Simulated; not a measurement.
# Simulated STM of Ta(310)

Wanted: filled- and empty-state images of Ta(310).

Calculated with an electronic-structure code; plane-wave DFT, PBE, built-in PAW, in the first sound run; inputs show where later runs differ.

**1. The structure**

The cell holds 9 atoms: 9 Ta. Its edges and angles: a = 3.310 Å, b = 5.489 Å, c = 25.374 Å, α = 90.0°, β = 90.0°, γ = 107.5°. Vacuum lies along c.

**2. Relaxing the slab**

The structure is relaxed first, because levels and dipoles at a surface follow the positions of the outer atoms.

Contents of input.yaml:

```yaml
crystal:
  lattice:
    - [3.31, 0.0, 0.0]
    - [-1.655, 5.23356953, 0.0]
    - [0.0, 0.0, 25.3737112441]
  atoms:
    - { symbol: Ta, position: [0.9, 0.8, 0.3349923832] }
    - { symbol: Ta, position: [0.2, 0.4, 0.3762442874] }
    - { symbol: Ta, position: [0.5, 0.0, 0.4174961916] }
    - { symbol: Ta, position: [0.8, 0.6, 0.4587480958] }
    - { symbol: Ta, position: [0.1, 0.2, 0.5] }
    - { symbol: Ta, position: [0.4, 0.8, 0.5412519042] }
    - { symbol: Ta, position: [0.7, 0.4, 0.5825038084] }
    - { symbol: Ta, position: [0.0, 0.0, 0.6237557126] }
    - { symbol: Ta, position: [0.3, 0.6, 0.6650076168] }
kpoints:
  mp_grid: { grid: [9, 6, 1] }
hamiltonian:
  xc: pbe
scf:
  occupations: { method: fermi_dirac, width: 0.1 }
  convergence: { dr2_threshold: 1.0e-08 }
efield:
  axis: 3
  dipole_correction: true
  ramp_position: 0.97
  ramp_width: 0.06
relax:
  f_tol: 0.015
  max_steps: 90
  constraints: [{ sites: [0, 1, 2] }]
output:
  write_potential: true
  write_density: true
  volumetric_format: npy
```

Launch:

```bash
dft run input.yaml --threads 4 --pin off --max-ram 6144MiB --backend cpu --events-out ev --progress --plain --runs-dir out
```

Numbers of over 12 decimals in the logs are rounded to 6 here.

The log of the run:

```text
Warning: crystal.symmetry: narrowed to the stabiliser of the k-point mesh — unitary ops 2 → 1; excluded 1 operation that carries a point of the 9×6×1 mesh (shift [0, 0, 0]) off the mesh (the run samples exactly the mesh kpoints.mp_grid names, as under crystal.symmetry.detect: false, and its converged state has the mesh's symmetry, not the crystal's; ε∞, the Born charges and the force constants of a linear response (`dielectric:` by the response, `phonons.method: dfpt`) are averaged over those of the crystal's operations that the state keeps within a tolerance, where `mesh_tensors`, `unaveraged_element` or `gamma_mean_max_change_ev_ang2` stands beside them; [rest of the remark cut]
Engine: dft, aarch64-unknown-linux-gnu
Pseudopotentials: kind: paw
Pseudopotential: Ta, paw, valence charge 13, recommended cutoff 420 eV (normal), Ta.paw
Functional definition: PBE
  parameter kappa = 0.804
  parameter beta = 0.066725
  exchange = pbe_x(kappa = kappa, mu = beta*pi^2/3)
  correlation = pbe_c(beta = beta)
Crystal: 9 atoms, lattice volume = 439.552 Å³
Basis set: ecut = 420 eV, 8629 PW (Γ), exchange–correlation on 48×80×360 points (8 copies of the dense FFT grid, shifted against one another)
Bands: 71, of which v1, the nominal top of the filled ones, is band 59 counted from 1 (58 counted from 0)
Symmetry: 1 space group operations
k-points: 28 of 54 (time reversal used)
Non-local potential: Ta, projectors of the file, l = 0: 3, l = 1: 2, l = 2: 2, l = 3: 1
PAW form: soft (Blöchl's): semilocal exchange-correlation on the pseudo side does not see the compensation charge
PAW one-centre angular grid: Ta, 590 points (default); XC on 64 Gauss nodes
Initial density: superposition of atomic densities (neutral atoms: chi_scale 0, normalization atom), corrected by the library's trained network
Initial wavefunctions: pseudopotential atomic-orbital guess
Functional: x = pbe(κ = 0.804, μ = 0.219515), c = pbe(β = 0.066725)
SCF iter   1: F=—  HF=-89384.507043 eV  |F-HF|=—  |Δ(HF+E_count)|=         —  Δρ=5.45e-3  dr2=2.52e0  ethr=1.77e-3  p=0.000 e·Å  D=7.16e-14 V/Å  ΔV_dip=-0.00 eV  dr2_dipole=8.19e-9  V_vac-E_F(+/−)=4.17/4.17 eV  ⟨swp⟩=10.5  Hψ=9893  notcnv=0
efield: sawtooth ramp at fractional position 0.9700 (set: `efield.ramp_position`, or a place that a band, a saddle search or an elastic batch's reference lends), width 0.0600; the density the first Hamiltonian is built on has a dipole p = 0.000 e·Å; the dipole correction subtracts the counter field D = 7.16e-14 V/Å, which shifts the + side's vacuum level by -0.00 eV against the − side's; the planar-averaged density in the ramp window peaks in size at 3.3e-5 e/Å³
preconditioner: auto → LDOS  [metal: Δε(μ)=0.010 eV  Ē_g=3.504 eV  σ=0.100 eV  W_gap=0.03  n_scr=74 (ndim 8)  ℏωp=11.9 eV  f_vac=0.533  D(μ)=11.47/eV (n_scr^D=74)  β→1.0]
SCF iter   2: F=—  HF=-89384.421407 eV  |F-HF|=—  |Δ(HF+E_count)|=   8.56e-2  Δρ=2.00e-3  dr2=5.53e-2  ethr=1.77e-3  p=-0.000 e·Å  D=-1.50e-5 V/Å  ΔV_dip=0.00 eV  dr2_dipole=3.11e-6  V_vac-E_F(+/−)=3.80/3.80 eV  ⟨swp⟩=3.0  Hψ=2560  notcnv=0
SCF iter   3: F=—  HF=-89384.421439 eV  |F-HF|=—  |Δ(HF+E_count)|=   3.20e-5  Δρ=5.63e-4  dr2=1.12e-2  ethr=4.73e-5  p=0.000 e·Å  D=4.73e-6 V/Å  ΔV_dip=-0.00 eV  dr2_dipole=7.84e-7  V_vac-E_F(+/−)=3.81/3.81 eV  ⟨swp⟩=2.1  Hψ=2852  notcnv=0
SCF iter   4: F=—  HF=-89384.421206 eV  |F-HF|=—  |Δ(HF+E_count)|=   2.34e-4  Δρ=1.71e-4  dr2=3.13e-4  ethr=9.57e-6  p=-0.000 e·Å  D=-3.10e-6 V/Å  ΔV_dip=0.00 eV  dr2_dipole=8.67e-9  V_vac-E_F(+/−)=3.78/3.78 eV  ⟨swp⟩=2.0  Hψ=2532  notcnv=0
SCF iter   5: F=—  HF=-89384.421218 eV  |F-HF|=—  |Δ(HF+E_count)|=   1.21e-5  Δρ=5.55e-5  dr2=3.43e-5  ethr=2.68e-7  p=0.000 e·Å  D=4.47e-7 V/Å  ΔV_dip=-0.00 eV  dr2_dipole=3.78e-9  V_vac-E_F(+/−)=3.77/3.77 eV  ⟨swp⟩=3.4  Hψ=4145  notcnv=0
SCF iter   6: F=—  HF=-89384.421235 eV  |F-HF|=—  |Δ(HF+E_count)|=   1.73e-5  Δρ=2.15e-5  dr2=3.59e-6  ethr=2.93e-8  p=-0.000 e·Å  D=-1.70e-6 V/Å  ΔV_dip=0.00 eV  dr2_dipole=4.52e-9  V_vac-E_F(+/−)=3.77/3.77 eV  ⟨swp⟩=2.5  Hψ=3512  notcnv=0
SCF iter   7: F=—  HF=-89384.421171 eV  |F-HF|=—  |Δ(HF+E_count)|=   6.45e-5  Δρ=5.20e-6  dr2=3.00e-7  ethr=3.07e-9  p=0.000 e·Å  D=2.41e-7 V/Å  ΔV_dip=-0.00 eV  dr2_dipole=5.53e-11  V_vac-E_F(+/−)=3.77/3.77 eV  ⟨swp⟩=2.1  Hψ=3252  notcnv=0
SCF iter   8: F=—  HF=-89384.421171 eV  |F-HF|=—  |Δ(HF+E_count)|=   1.99e-7  Δρ=1.48e-6  dr2=2.07e-8  ethr=2.56e-10  p=-0.000 e·Å  D=-3.71e-7 V/Å  ΔV_dip=0.00 eV  dr2_dipole=4.44e-10  V_vac-E_F(+/−)=3.77/3.77 eV  ⟨swp⟩=2.5  Hψ=3139  notcnv=0
SCF iter   9: F=-89384.421171 eV  HF=-89384.421171 eV  |F-HF|=1.89e-9  |Δ(HF+E_count)|=   3.73e-8  Δρ=5.41e-7  dr2=2.45e-9  ethr=8.55e-12  p=0.000 e·Å  D=1.44e-7 V/Å  ΔV_dip=-0.00 eV  dr2_dipole=3.40e-11  V_vac-E_F(+/−)=3.77/3.77 eV  ⟨swp⟩=11.0  Hψ=14821  notcnv=0
SCF 1 converged in 9 iterations: F = -89384.421171 eV  dr2 = 2.45e-9
  greatest PAW one-centre occupation: 0.999 electrons in one spin orbital (limit 2), on the Ta atom at site 2 (counted from 0), in its partial waves of l = 0
relax step   1: F+E_penalty+E_count = -89384.42117086 eV  Δ(F+E_penalty+E_count) = +0.000e0 eV  max|allowed force component| = 1.732e0 eV/Å  Δτ_max = 0.0000 Å  (9 SCF iters, accepted)
Initial density: handed on by an earlier stage of this run
Initial wavefunctions: those handed on with the density
SCF iter   1: F=—  HF=-89384.890180 eV  |F-HF|=—  |Δ(HF+E_count)|=         —  Δρ=1.08e-2  dr2=3.69e0  ethr=3.10e-3  p=-0.000 e·Å  D=-1.71e-7 V/Å  ΔV_dip=0.00 eV  dr2_dipole=3.51e-1  V_vac-E_F(+/−)=3.76/3.76 eV  ⟨swp⟩=5.9  Hψ=4617  notcnv=0
efield: sawtooth ramp at fractional position 0.9700 (set: `efield.ramp_position`, or a place that a band, a saddle search or an elastic batch's reference lends), width 0.0600; the density the first Hamiltonian is built on has a dipole p = -0.000 e·Å; the dipole correction subtracts the counter field D = -1.71e-7 V/Å, which shifts the + side's vacuum level by +0.00 eV against the − side's; the planar-averaged density in the ramp window peaks in size at 3.0e-6 e/Å³
preconditioner: auto → LDOS  [metal: Δε(μ)=0.007 eV  Ē_g=3.547 eV  σ=0.100 eV  W_gap=0.02  n_scr=74 (ndim 8)  ℏωp=11.9 eV  f_vac=0.541  D(μ)=11.15/eV (n_scr^D=74)  β→1.0]
SCF iter   2: F=—  HF=-89384.714929 eV  |F-HF|=—  |Δ(HF+E_count)|=   1.75e-1  Δρ=5.44e-3  dr2=3.92e-1  ethr=3.10e-3  p=0.009 e·Å  D=3.52e-3 V/Å  ΔV_dip=-0.09 eV  dr2_dipole=9.91e-3  V_vac-E_F(+/−)=3.67/3.76 eV  ⟨swp⟩=3.1  Hψ=3229  notcnv=0
[...]
SCF iter   8: F=—  HF=-89384.681367 eV  |F-HF|=—  |Δ(HF+E_count)|=   8.42e-8  Δρ=2.98e-6  dr2=9.99e-8  ethr=7.73e-10  p=-0.009 e·Å  D=-3.57e-3 V/Å  ΔV_dip=0.09 eV  dr2_dipole=3.24e-12  V_vac-E_F(+/−)=3.84/3.75 eV  ⟨swp⟩=2.5  Hψ=3524  notcnv=0
SCF iter   9: F=—  HF=-89384.681367 eV  |F-HF|=—  |Δ(HF+E_count)|=   5.38e-8  Δρ=9.93e-7  dr2=1.43e-8  ethr=8.54e-11  p=-0.009 e·Å  D=-3.59e-3 V/Å  ΔV_dip=0.09 eV  dr2_dipole=2.20e-9  V_vac-E_F(+/−)=3.84/3.75 eV  ⟨swp⟩=2.9  Hψ=3938  notcnv=0
SCF iter  10: F=-89384.681367 eV  HF=-89384.681367 eV  |F-HF|=1.31e-9  |Δ(HF+E_count)|=   8.59e-9  Δρ=3.34e-7  dr2=1.05e-9  ethr=8.55e-12  p=-0.009 e·Å  D=-3.59e-3 V/Å  ΔV_dip=0.09 eV  dr2_dipole=5.96e-11  V_vac-E_F(+/−)=3.84/3.75 eV  ⟨swp⟩=10.3  Hψ=13816  notcnv=0
SCF 3 converged in 10 iterations: F = -89384.681367 eV  dr2 = 1.05e-9
relax step   3: F+E_penalty+E_count = -89384.68136717 eV  Δ(F+E_penalty+E_count) = -3.186e-2 eV  max|allowed force component| = 1.528e-1 eV/Å  Δτ_max = 0.1150 Å  (10 SCF iters, accepted)
[...]
relax step   4: F+E_penalty+E_count = -89384.68712051 eV  Δ(F+E_penalty+E_count) = -5.753e-3 eV  max|allowed force component| = 8.514e-2 eV/Å  Δτ_max = 0.0644 Å  (9 SCF iters, accepted)
[...]
relax step   5: F+E_penalty+E_count = -89384.68844066 eV  Δ(F+E_penalty+E_count) = -1.320e-3 eV  max|allowed force component| = 2.802e-2 eV/Å  Δτ_max = 0.0229 Å  (8 SCF iters, accepted)
SCF iter   1: F=—  HF=-89384.688633 eV  |F-HF|=—  |Δ(HF+E_count)|=         —  Δρ=2.57e-4  dr2=6.03e-4  ethr=1.95e-5  p=-0.008 e·Å  D=-3.46e-3 V/Å  ΔV_dip=0.09 eV  dr2_dipole=8.25e-5  V_vac-E_F(+/−)=3.84/3.75 eV  ⟨swp⟩=2.0  Hψ=2992  notcnv=0
efield: sawtooth ramp at fractional position 0.9700 (set: `efield.ramp_position`, or a place that a band, a saddle search or an elastic batch's reference lends), width 0.0600; the density the first Hamiltonian is built on has a dipole p = -0.008 e·Å; the dipole correction subtracts the counter field D = -3.46e-3 V/Å, which shifts the + side's vacuum level by +0.09 eV against the − side's; the planar-averaged density in the ramp window peaks in size at 1.9e-6 e/Å³
preconditioner: auto → LDOS  [metal: Δε(μ)=0.003 eV  Ē_g=3.534 eV  σ=0.100 eV  W_gap=0.01  n_scr=74 (ndim 8)  ℏωp=11.9 eV  f_vac=0.541  D(μ)=11.12/eV (n_scr^D=74)  β→1.0]
SCF iter   2: F=—  HF=-89384.688601 eV  |F-HF|=—  |Δ(HF+E_count)|=   3.25e-5  Δρ=9.43e-5  dr2=9.53e-5  ethr=5.15e-7  p=-0.008 e·Å  D=-3.45e-3 V/Å  ΔV_dip=0.09 eV  dr2_dipole=1.21e-6  V_vac-E_F(+/−)=3.84/3.75 eV  ⟨swp⟩=2.0  Hψ=3086  notcnv=0
SCF iter   3: F=—  HF=-89384.688604 eV  |F-HF|=—  |Δ(HF+E_count)|=   3.37e-6  Δρ=3.77e-5  dr2=2.39e-5  ethr=8.14e-8  p=-0.008 e·Å  D=-3.48e-3 V/Å  ΔV_dip=0.09 eV  dr2_dipole=7.58e-7  V_vac-E_F(+/−)=3.84/3.75 eV  ⟨swp⟩=2.6  Hψ=3497  notcnv=0
SCF iter   4: F=—  HF=-89384.688599 eV  |F-HF|=—  |Δ(HF+E_count)|=   4.86e-6  Δρ=1.13e-5  dr2=1.15e-6  ethr=2.05e-8  p=-0.008 e·Å  D=-3.48e-3 V/Å  ΔV_dip=0.09 eV  dr2_dipole=3.92e-10  V_vac-E_F(+/−)=3.84/3.75 eV  ⟨swp⟩=2.5  Hψ=3370  notcnv=0
SCF iter   5: F=—  HF=-89384.688537 eV  |F-HF|=—  |Δ(HF+E_count)|=   6.18e-5  Δρ=3.21e-6  dr2=1.15e-7  ethr=9.81e-10  p=-0.008 e·Å  D=-3.49e-3 V/Å  ΔV_dip=0.09 eV  dr2_dipole=2.73e-11  V_vac-E_F(+/−)=3.84/3.75 eV  ⟨swp⟩=2.0  Hψ=3412  notcnv=0
SCF iter   6: F=—  HF=-89384.688537 eV  |F-HF|=—  |Δ(HF+E_count)|=   6.98e-8  Δρ=1.07e-6  dr2=1.22e-8  ethr=9.82e-11  p=-0.008 e·Å  D=-3.50e-3 V/Å  ΔV_dip=0.09 eV  dr2_dipole=4.32e-10  V_vac-E_F(+/−)=3.84/3.75 eV  ⟨swp⟩=2.1  Hψ=2886  notcnv=0
SCF iter   7: F=-89384.688537 eV  HF=-89384.688537 eV  |F-HF|=1.63e-9  |Δ(HF+E_count)|=   3.94e-9  Δρ=3.04e-7  dr2=8.38e-10  ethr=8.55e-12  p=-0.008 e·Å  D=-3.50e-3 V/Å  ΔV_dip=0.09 eV  dr2_dipole=2.96e-11  V_vac-E_F(+/−)=3.84/3.75 eV  ⟨swp⟩=10.8  Hψ=14361  notcnv=0
SCF 6 converged in 7 iterations: F = -89384.688537 eV  dr2 = 8.38e-10
relax step   6: F+E_penalty+E_count = -89384.68853748 eV  Δ(F+E_penalty+E_count) = -9.682e-5 eV  max|allowed force component| = 1.143e-2 eV/Å  Δτ_max = 0.0073 Å  (7 SCF iters, accepted)
NSCF: frozen V_eff on 28 k-points
the band table was solved once a step of the walk had ended and its energy, with any forces and stress, was formed, with the checks that follow a solve (9843 applications of the Hamiltonian). They found nothing against the state; the energy, forces and stress were not computed again (output.eigenvalues in the input reference)
WARN: The output density's exchange-correlation potential varies sharply where the density is thin. Do not read a vacuum level from v_tot or v_xc, or from such a field of the output density. On a cell that repeats whose density bears no net charge and no dipole along the vacuum's axis use v_es (v_loc + v_h of the components); under efield.dipole_correction with no amplitude use v_es + v_field, which holds any externa [...]
SCF converged after 7 iterations
Free energy (F): -89384.688537 eV
Harris-Foulkes:  -89384.688537 eV  (|F-HF|=1.63e-9)
Internal energy: -89384.325126 eV  (E = F + TS)
E sigma→0 (E₀):  -89384.506832 eV
Entropy (-TS):   -0.363412 eV (-40.379 meV/atom)
Fermi energy:    4.666925 eV
Dipole field:    D = -0.003503 V/Å  (p = -0.008510 e·Å, saw-weighted, corrected)
Work function:   Φ+ = 3.8419 eV   Φ− = 3.7530 eV
Levels:          The Fermi level and band energies are counted from a zero that moves with the ramp; work functions are not
--- Per-component energies (eV) ---
  E_band       = -2591.010186
  E_kinetic    = 3277.943202
  E_local      = -125530.292296  (includes V_loc(G=0)·N_el)
  E_nonlocal   = 133.811193
  E_hartree    = 61182.658045
  E_xc         = -1956.781328
  E_vxc        = -1823.878699  (∫ρ·V_xc dr)
  E_paw        = -75567.950295  (= ΣΔE_a)
  E_vpaw       = -1013.906053  (= ΣTr[D̂ρ^β])
  E_aug_tail   = 0.001291  (compensation charges beyond the density's cutoff)
  E_efield     = 0.000015  (sawtooth field / dipole correction)
  E_vefield    = -0.009583  (∫n·V_field dr)
  E_ewald      = 49076.285047
  E_smearing   = -0.363412  (= −TS)
  E_closure    = 0.000000  (closes the sum)
  Σ components = -89384.688537   (vs F -89384.688537, Δ=0.00e0)
--- Forces (eV/Å), atoms counted from 1 ---
  atom   1  Ta     0.00003042     0.04556456     1.69790539
  atom   2  Ta    -0.00001631     0.50183295    -0.66006062
  atom   3  Ta    -0.00038613    -0.54527243    -1.03520025
  atom   4  Ta     0.00042399    -0.00278978     0.00139751
  atom   5  Ta    -0.00005661    -0.00228316    -0.00210079
  atom   6  Ta     0.00033537    -0.00113255    -0.00181427
  atom   7  Ta    -0.00031860    -0.00027236    -0.00328507
  atom   8  Ta     0.00002847     0.01143147     0.00270130
  atom   9  Ta    -0.00004064    -0.00707884     0.00045033
  max |Σ_I F_I| component: 6.48e-6 eV/Å
--- Band table (eV; the first three rows and the last of 28) ---
  k-point 0: bands = [... 55 lower, 4.6580, 4.8580, 4.9427, 5.1828, 5.2158, 5.3636, 5.4861, 5.6571, ... 8 higher]
  k-point 1: bands = [... 55 lower, 4.6438, 4.8332, 5.1189, 5.1809, 5.2921, 5.3481, 5.4903, 5.5848, ... 8 higher]
  k-point 2: bands = [... 55 lower, 4.5372, 4.6546, 4.9005, 4.9453, 5.0961, 5.3428, 5.5176, 5.5946, ... 8 higher]
  k-point 27: bands = [... 55 lower, 4.1810, 4.4319, 4.4659, 4.6073, 4.7355, 5.0189, 5.3087, 5.6489, ... 8 higher]
--- Relaxed structure (6 steps of the walk, 6 accepted, 0 SCFs on fresh bases) ---
  F+E_penalty+E_count = -89384.68853748 eV   max|allowed force component| = 1.143e-2 eV/Å
  atoms:
    - { symbol: Ta, position: [0.900000, 0.800000, 0.334992] }
    - { symbol: Ta, position: [0.200000, 0.400000, 0.376244] }
    - { symbol: Ta, position: [0.5, 0.0, 0.417496] }
    - { symbol: Ta, position: [0.801038, 0.602089, 0.456392] }
    - { symbol: Ta, position: [0.100417, 0.200864, 0.499157] }
    - { symbol: Ta, position: [0.398997, 0.797973, 0.543070] }
    - { symbol: Ta, position: [0.697952, 0.396000, 0.582543] }
    - { symbol: Ta, position: [-0.00961809, -0.019135, 0.624993] }
    - { symbol: Ta, position: [0.289168, 0.578367, 0.656794] }
```

Elapsed: 2.2 min, on 4 threads of Arm Neoverse V2, shared host; peak memory 1.3 GiB; 8.6 min of CPU time.

The steps of the relaxation:

| step | energy less that of the first step (eV) | largest force component (eV/Å) |
| --- | --- | --- |
| 1 | 0.0000 | 1.7323 |
| 2 | -0.2283 | 0.5871 |
| 3 | -0.2602 | 0.1528 |
| 4 | -0.2660 | 0.0851 |
| 5 | -0.2673 | 0.0280 |
| 6 | -0.2674 | 0.0114 |

The atoms that moved most (Å):

| atom | dx | dy | dz | length |
| --- | --- | --- | --- | --- |
| Ta9 | 0.000 | -0.113 | -0.208 | 0.237 |
| Ta8 | 0.000 | -0.100 | 0.031 | 0.105 |
| Ta4 | 0.000 | 0.011 | -0.060 | 0.061 |
| Ta6 | 0.000 | -0.011 | 0.046 | 0.047 |
| Ta5 | 0.000 | 0.005 | -0.021 | 0.022 |
| Ta7 | 0.000 | -0.021 | 0.001 | 0.021 |

The relaxed structure:

```cif
data_structure
_symmetry_space_group_name_H-M 'P 1'
_symmetry_Int_Tables_number 1
_cell_length_a 3.3100
_cell_length_b 5.4890
_cell_length_c 25.3737
_cell_angle_alpha 90.000
_cell_angle_beta 90.000
_cell_angle_gamma 107.548
_cell_volume 439.55
loop_
_atom_site_label
_atom_site_type_symbol
_atom_site_fract_x
_atom_site_fract_y
_atom_site_fract_z
_atom_site_occupancy
Ta1 Ta 0.90000 0.80000 0.33499 1
Ta2 Ta 0.20000 0.40000 0.37624 1
Ta3 Ta 0.50000 0.00000 0.41750 1
Ta4 Ta 0.80104 0.60209 0.45639 1
Ta5 Ta 0.10042 0.20086 0.49916 1
Ta6 Ta 0.39900 0.79797 0.54307 1
Ta7 Ta 0.69795 0.39600 0.58254 1
Ta8 Ta 0.99038 0.98086 0.62499 1
Ta9 Ta 0.28917 0.57837 0.65679 1
```

This step gave:

```
energy at zero smearing        : -89384.5068 eV
work function, upper face      : 3.842 eV
work function, lower face      : 3.753 eV
dipole along the normal        : -0.008510 e·Å
step between the vacuum levels : 0.08889 eV
```

The relaxation took 6 steps and lowered the energy by 0.27 eV; the largest force on the free atoms ends at 0.011 eV/Å.

The work function of the upper face is 3.84 eV.

(Part 1 of 3 ends here.)

[Logs are printed without paths, hosts, clocks, repeated set-up lines and the standing remarks that a program may print on its own settings, such as how far it seeks lower states.]

[Hosts, paths, dates, database ids (printed as entryN), source tags and the programs' standing remarks are cut or masked in the printed files.]
